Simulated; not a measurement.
# λ, α²F and ρ(T) of MnSi (P2_13), part 2 of 4

How good a conductor is MnSi (P2_13) when only phonons scatter, and how much computing does the answer need?

DFT PBE, scalar-relativistic, plane waves, PAW; PAW set soft_1.

So far. Step 2 (Relaxing cell and atoms): The largest force is now 9.1e-4 eV/Å and the largest stress component 0.0017 GPa. Step 3 (Relaxing tightly for phonons): The largest force is now 9.7e-5 eV/Å and the largest stress component 2.3e-4 GPa, small enough for phonons. The relaxed cell has a = 4.518 Å (conventional setting).

### 4. Electron–phonon run: q 2×2×2, k 4×4×4, scattering 8×8×8

A first run on coarse meshes.

input.yaml

```yaml
crystal:
  lattice:
    - [4.5177677051, 0.0, 0.0]
    - [0.0, 4.5177677051, 0.0]
    - [0.0, 0.0, 4.5177677051]
  atoms:
    - { symbol: Mn, position: [0.1364337263, 0.1364337263, 0.1364337263], spin: 1.06 }
    - { symbol: Mn, position: [0.3635662737, 0.8635662737, 0.6364337263], spin: 1.06 }
    - { symbol: Mn, position: [0.6364337263, 0.3635662737, 0.8635662737], spin: 1.06 }
    - { symbol: Mn, position: [0.8635662737, 0.6364337263, 0.3635662737], spin: 1.06 }
    - { symbol: Si, position: [0.8451641673, 0.8451641673, 0.8451641673] }
    - { symbol: Si, position: [0.6548358327, 0.1548358327, 0.3451641673] }
    - { symbol: Si, position: [0.3451641673, 0.6548358327, 0.1548358327] }
    - { symbol: Si, position: [0.1548358327, 0.3451641673, 0.6548358327] }
kpoints:
  mp_grid: { grid: [4, 4, 4] }
hamiltonian:
  xc: pbe
  pseudopotentials: { kind: paw, paw: { folder: soft_1 } }
scf:
  occupations: { method: gaussian, width: 0.15 }
output:
  eigenvalues: true
  populations: true
magnetization:
  spin_polarized: true
phonons:
  method: dfpt
  qmesh: [2, 2, 2]
  temperatures: { t_max: 1000, t_step: 50 }
  qpath:
    path:
      - [[0.0, 0.0, 0.0], [0.0, 0.5, 0.0], [0.5, 0.5, 0.0], [0.0, 0.0, 0.0], [0.5, 0.5, 0.5], [0.0, 0.5, 0.0]]
      - [[0.5, 0.5, 0.5], [0.5, 0.5, 0.0], [0.5, 0.0, 0.0]]
    npoints: 10
  electrical_resistivity:
    mesh: [8, 8, 8]
    temperatures: [20.0, 50.0, 80.0, 100.0, 150.0, 200.0, 273.0, 300.0, 400.0, 500.0, 600.0, 800.0]
  electron_occupations: "off"
```

Command:

```bash
> dft run input.yaml --threads 4 --pin off --max-ram 20480MiB --backend cpu --events-out ev --progress --plain --runs-dir out
```

Numbers of over 12 decimals in the logs are rounded to 6 here.

The program printed:

```text
Warning: phonons: the dynamical matrix that this run interpolates holds no multipole term above the dipole-dipole one, and a site of this crystal is no centre of inversion, so its interpolated transverse optical and acoustic branches and sound speeds can stay off near Gamma, and the density of states and the thermodynamics with them. What a run solves at a wave vector of phonons.qpoints, Gamma apart, where the deck admits one, is free of this, and under fd what a larger phonons.supercell samples
[...]
Crystal: 8 atoms, lattice volume = 92.209 Å³
Basis set: ecut = 420 eV, 1791 PW (Γ), exchange–correlation on 64×64×64 points (8 copies of the dense FFT grid, shifted against one another)
Bands: 49, of which v1, the nominal top of the filled ones, is band 38 counted from 1 (37 counted from 0)
Symmetry: 12 space group operations
[...]
k-points: 11 of 64 (time reversal used)
[...]
Starting moments: Σ|m| = 4.24 μB on 4 of 8 sites
[...]
SCF 1 converged in 11 iterations: F = -18142.305157 eV  dr2 = 7.18e-8
[...]
a single point of the input's cell can leave the moments in the input for a lower state (scf.lower_state_search): this run first made a single point of its cell. This run's own SCFs start from the density of the state that the single point found, with the moments in the input. The single point stayed on the moments in the input.
[...]
Stability of the state it starts from, as read at its close in the collinear treatment: not read negative (Ritz values of 1 − χ₀K, real part plus size of imaginary part, from 0.97 to 0.99, by its mixing steps under the symmetry group of the SCF that read it); its run was given moments
[...]
SCF iter   1: F=—  HF=-18142.305155 eV  |F-HF|=—  |Δ(HF+E_count)|=         —  Δρ=1.77e-6 (↑1.77e-6 ↓1.42e-6)  dr2=8.77e-9  dr2_m=3.84e-11  M=3.933 μB ∫|m|=4.540 μB  β_m=0.65  ethr=1.33e-7  ⟨swp⟩=3.0  Hψ=6911  notcnv=0
eigensolver tolerance schedule: the retry pair's looser diagonalisation over-reported the residual by 11508.26 of it (diagonalisation noise at 0.97 of the residual, at the tolerance the schedule requests for it); recorded, not acted on — ethr = c·dr2/N_el stays at c = 1.0e-1
[...]
SCF iter   2: F=—  HF=-18142.305157 eV  |F-HF|=—  |Δ(HF+E_count)|=   2.10e-6  Δρ=1.02e-6 (↑1.02e-6 ↓5.43e-7)  dr2=1.10e-9  dr2_m=9.39e-11  M=3.933 μB ∫|m|=4.540 μB  β_m=0.41  ethr=1.15e-11  ⟨swp⟩=3.0  Hψ=2055  notcnv=0
[...]
SCF iter   6: F=-18142.305157 eV  HF=-18142.305157 eV  |F-HF|=1.09e-11  |Δ(HF+E_count)|=  3.64e-12  Δρ=1.43e-8 (↑1.43e-8 ↓5.91e-9)  dr2=1.66e-13  dr2_m=2.69e-14  M=3.933 μB ∫|m|=4.540 μB  ethr=1.00e-12  ⟨swp⟩=3.2  Hψ=3658  notcnv=0
SCF 2 converged in 6 iterations: F = -18142.305157 eV  dr2 = 1.66e-13
[...]
SCF iter   4: F=-18142.305157 eV  HF=-18142.305157 eV  |F-HF|=7.28e-12  |Δ(HF+E_count)|=  3.64e-12  Δρ=9.79e-8 (↑9.79e-8 ↓2.93e-8)  dr2=8.47e-12  dr2_m=2.51e-12  M=3.933 μB ∫|m|=4.540 μB  ethr=1.00e-12  ⟨swp⟩=2.0  Hψ=2575  notcnv=0
SCF 3 converged in 4 iterations: F = -18142.305157 eV  dr2 = 8.47e-12
[...]
phonons: the bands overlap, so this run is a metal and interpolates without the dipole-dipole term. If the crystal is really an insulator or semiconductor, its LO-TO splitting is missing
NSCF: frozen V_eff on 11 k-points
[...]
DFPT response loops at q = (0, 0, 0) (fractional): preconditioner auto → Kerker (q_TF=auto, 2.642 Å⁻¹) (partly filled bands, converged f_vac=0.000); β = 1.00, the filter's whole step (`scf.mixing.beta` (0.30) is not read by the response loops under this deck's `scf.mixing.preconditioner`; to damp them name `kerker` or `kerker_dos`, under which they read `scf.mixing.beta`, and type it under 1.00, their step now; both keys bind the ground state too); Broyden in place of MSR1
[...]
SCF iter   6: F=-18142.305157 eV  HF=-18142.305157 eV  |F-HF|=7.28e-12  |Δ(HF+E_count)|=  3.64e-12  Δρ=1.38e-8 (↑1.38e-8 ↓6.12e-9)  dr2=1.59e-13  dr2_m=2.51e-14  M=3.933 μB ∫|m|=4.540 μB  ethr=1.00e-12  ⟨swp⟩=1.0  Hψ=2244  notcnv=0
SCF 4 converged in 6 iterations: F = -18142.305157 eV  dr2 = 1.59e-13
[...]
SCF converged after 6 iterations
Magnetization: 3.9333 μB (39.9666 up, 36.0334 down)
Absolute magnetization: 4.5400 μB (∫|ρ↑−ρ↓|, with the PAW one-centre terms)
[...]
Per-site moments (μB) at R_I (Å): [(0.990093, 0.940164), (0.990093, 0.940164), (0.990093, 0.940164), (0.990093, 0.940164), (-0.037963, 0.940164), (-0.037963, 0.940164), (-0.037963, 0.940164), (-0.037963, 0.940164)]
Free energy (F): -18142.305157 eV
[...]
Internal energy: -18142.256970 eV  (E = F + TS)
E sigma→0 (E₀):  -18142.281063 eV
Entropy (-TS):   -0.048188 eV (-6.023 meV/atom)
Fermi energy:    16.045373 eV
[...]
--- Band table (eV; the first three rows and the last of 22) ---
  k-point 0 ↑: bands = [... 34 lower, 14.0613, 15.6179, 15.6179, 15.6179, 15.6814, 15.6814, 16.7747, 16.7747, ... 7 higher]
  k-point 1 ↑: bands = [... 34 lower, 14.3770, 15.1638, 15.3689, 15.5643, 15.7045, 15.9816, 16.3866, 16.6210, ... 7 higher]
  k-point 2 ↑: bands = [... 34 lower, 14.6968, 14.6968, 15.3751, 15.3751, 15.8705, 15.8705, 16.3034, 16.3034, ... 7 higher]
  k-point 10 ↓: bands = [... 34 lower, 16.0547, 16.0547, 16.2290, 16.2290, 16.2290, 16.2290, 17.2730, 17.2730, ... 7 higher]
--- Phonons (Γ-DFPT): 2 representative perturbations + reference (Σ response iterations 9) ---
  ASR residual: 2.265e-5 → 0.000e0 eV/Å²; symmetrization residual: 7.960e-8 eV/Å²
  ASR residual per site (eV/Å²): 1.19e-5 1.19e-5 1.19e-5 1.19e-5 2.27e-5 2.27e-5 2.27e-5 2.27e-5
  Γ frequencies (cm⁻¹): 0.00 0.00 0.00 209.75 209.75 215.62 215.62 215.62 253.06 253.06 253.06 280.22 327.60 327.60 327.60 333.38 333.38 341.30 341.30 341.30 408.33 463.52 463.52 463.52
--- Phonons (arbitrary-q DFPT): 4 irreducible q on the 2×2×2 mesh ---
  q = [0.0000, 0.0000, 0.0000] (star 1, of the zone-centre solve; hermiticity 1.10e-8, symmetrization 8.39e-13): -0.00 -0.00 0.00 209.75 209.75 215.62 215.62 215.62 253.06 253.06 253.06 280.22 327.60 327.60 327.60 333.38 333.38 341.30 341.30 341.30 408.33 463.52 463.52 463.52
  q = [0.0000, 0.0000, -0.5000] (star 3, 6 solved perturbations on 36 of 64 k-point pairs; hermiticity 3.63e-8, symmetrization 1.60e-13): 153.16 153.16 165.69 165.69 206.51 206.51 225.18 225.18 242.61 242.61 269.84 269.84 286.12 286.12 310.85 310.85 334.83 334.83 357.52 357.52 438.59 438.59 455.20 455.20
[...]
sum rule: each row above includes the acoustic sum rule's correction from the zone centre's row sums; it moved no ω² by more than (0.48 cm⁻¹)²
  mesh force constants: q→R imaginary residual 1.01e-17; ASR residual 2.265e-5 → 0.000e0 eV/Å²; symmetrization residual 1.599e-14 eV/Å²
  interpolated dispersion: 72 rows × 24 modes
  density of states and harmonic sums: on the 14×14×14 q-mesh, interpolated from the force constants of a 2×2×2 supercell (no non-analytic term)
  largest difference from the sums on the solved wave vectors: F 7.62e-2 eV, S 1.08e-4 and C_V 3.22e-5 eV/K
  zero-point energy: 0.427383 eV/cell   skipped modes (ω ≤ 0): 3   left out of the sums: 4.56e-5 of the cell's modes: C_V's classical limit lies that fraction below 3 k_B per atom; for a crystal, a wire or a layer, F and S can be off by more, and a phonons.interpolated_qmesh denser along its periods is the remedy for the sampling
--- Electrical resistivity: potentials and phonons of a 2×2×2 supercell ---
  scattering by harmonic phonons alone, with no dipole-dipole term; scattering by other electrons, impurities, surfaces and spin disorder is left out, and so is spin–orbit coupling
  the resistivity is that of a variational response, whose dependence on the energy is improved iteratively
  at the Fermi level of each mesh (of a tensor a third of its trace):
           mesh   spin    states/(eV spin)  plasma energy (eV)         λ      λ_tr    ħω_log (meV)
          8×8×8     up              0.4510              0.2301    0.0210    0.0220          31.802
          8×8×8   down              3.1975              2.0985    0.5357    0.5636          29.373
          4×4×4     up              0.1899              0.3234    0.0108    0.0113          29.113
          4×4×4   down              3.4438              1.9497    0.5686    0.6091          29.453
  resistivity on the deck's mesh, µΩ·cm:
     T (K)       trace/3  mesh converged            xx            yy            zz    lowest order   relaxation time
     20.00     5.3175e-3              no     5.3175e-3     5.3175e-3     5.3174e-3       1.3289e-2         7.7277e-3
     50.00      1.0371e0              no      1.0371e0      1.0371e0      1.0371e0        1.8765e0          1.0459e0
     80.00      6.9408e0              no      6.9408e0      6.9408e0      6.9408e0        1.0094e1          6.7646e0
    100.00      1.3918e1              no      1.3918e1      1.3918e1      1.3918e1        1.8525e1          1.3445e1
    150.00      3.7074e1              no      3.7074e1      3.7074e1      3.7074e1        4.3760e1          3.5541e1
    200.00      6.2369e1              no      6.2369e1      6.2369e1      6.2369e1        6.9861e1          5.9708e1
    273.00      9.8021e1              no      9.8021e1      9.8021e1      9.8021e1        1.0599e2          9.3766e1
    300.00      1.1062e2              no      1.1062e2      1.1062e2      1.1062e2        1.1867e2          1.0579e2
    400.00      1.5483e2              no      1.5483e2      1.5483e2      1.5483e2        1.6327e2          1.4790e2
    500.00      1.9564e2              no      1.9564e2      1.9564e2      1.9564e2        2.0530e2          1.8675e2
    600.00      2.3368e2              no      2.3368e2      2.3368e2      2.3368e2        2.4649e2          2.2291e2
    800.00      3.0268e2              no      3.0268e2      3.0268e2      3.0268e2        3.2843e2          2.8863e2
  mean free path at 20 K (of a tensor a third of its trace): 77568 nm by what each carries, 45888 by the Fermi surface alone
  Hall coefficient in a weak field at 20 K (a third of the trace): -8.564e-11 m³/C (as a tensor it moves by 17.1 % between the two finest meshes); by each state's relaxation time: -2.489e-10 m³/C; by a constant relaxation time: -3.208e-10 m³/C
[...]
the resistivity times a path that all electrons share, by the Fermi surface of the deck's mesh alone (a third of the trace): 2.440e-15 Ω·m²
  not converged in the mesh (λ; λ_tr; the resistivity at 20 K by 55.97 %; the resistivity at 50 K by 10.98 %; the resistivity at 80 K by 6.61 %; the resistivity at 100 K by 5.39 %; the resistivity at 150 K by 3.54 %; the resistivity at 200 K by 2.67 %; the resistivity at 273 K by 2.45 %; the resistivity at 300 K by 2.52 %; the resistivity at 400 K by 2.94 %; the resistivity at 500 K by 3.33 %; the resistivity at 600  [...]
  vibrations of 8 cells: unjudged by the run; compare a larger repeat
  the changes of the potential over all sites missed a rigid shift's by 0.00 % (the site terms' by 0.05 %)
  between the force constants' wavevectors the phonons are obtained by Fourier interpolation alone: phonons.electron_occupations is off
--- Löwdin populations: 8 sites ---
  site symbol       q [e]    m [muB]
     0     Mn     14.5901     1.0830
     1     Mn     14.5901     1.0830
     2     Mn     14.5901     1.0830
     3     Mn     14.5901     1.0830
     4     Si      4.1637    -0.0971
     5     Si      4.1637    -0.0971
     6     Si      4.1637    -0.0971
     7     Si      4.1637    -0.0971
  spilling = 0.012958 (of n_electrons = 76.000000)
```

The job ended after 7 min (4 threads of Arm Neoverse V2, shared host; peak memory 2.2 GiB).

Numbers from this step:

```
magnetization                                                                  : 3.933 μB
absolute magnetization                                                         : 4.540 μB
site moments                                                                   : 0.9901, 0.9901, 0.9901, 0.9901, -0.03796, -0.03796, -0.03796, -0.03796 μB
zero point energy                                                              : 0.4274 eV/cell
share of imaginary modes in the plain interpolation between solved wavevectors : 0
highest frequency, solved or plainly interpolated                              : 463.5 cm⁻¹
Debye temperature (second moment)                                              : 561 K
resistivity at 300 K                                                           : 110.6 μΩ cm
resistivity times mean free path                                               : 24.4, 24.4, 24.4 × 10⁻¹⁶ Ω m² (xx, yy, zz)
coupling constant λ, spin up                                                   : 0.02102
coupling constant λ, spin down                                                 : 0.5357
log mean phonon energy ħω_log, spin up                                         : 31.8 meV
log mean phonon energy ħω_log, spin down                                       : 29.37 meV
density of states at the Fermi level, spin up                                  : 0.451 states/eV a spin and cell
density of states at the Fermi level, spin down                                : 3.198 states/eV a spin and cell
transport coupling constant λ_tr, spin up                                      : 0.02202, 0.02202, 0.02202 (xx, yy, zz)
```

One curve a spin channel. Eliashberg function α²F against phonon energy:

```tsv
phonon energy (meV)	α²F up	α²F tr up	α²F down	α²F tr down
5	0	6.4e-5	2.0e-4	1.0e-4
10	5.8e-4	0.001	0.00394	0.00306
15	0.00109	0.00108	0.0187	0.0201
20	0.00319	0.00492	0.114	0.136
25	0.00285	0.00343	0.310	0.324
30	0.00504	0.00937	0.364	0.395
35	0.0105	0.00933	0.0567	0.0545
40	0.0194	0.0166	0.255	0.234
45	0.00587	0.00484	0.0466	0.0435
50	0	0	0	0
55	0.0074	0.0057	0.253	0.247
```

By its own test the run is not converged in the mesh. λ = 0.472 and 111 μΩ cm at 300 K. By the run's own test λ of one spin channel moves by 49 % between its two finest scattering meshes.

[end of part 2 of 4]

[Logs are printed without paths, hosts, clocks, repeated set-up lines and the standing remarks that a program may print on its own settings, such as how far it seeks lower states.]

[Hosts, paths, dates, database ids (printed as entryN), source tags and the programs' standing remarks are cut or masked in the printed files.]
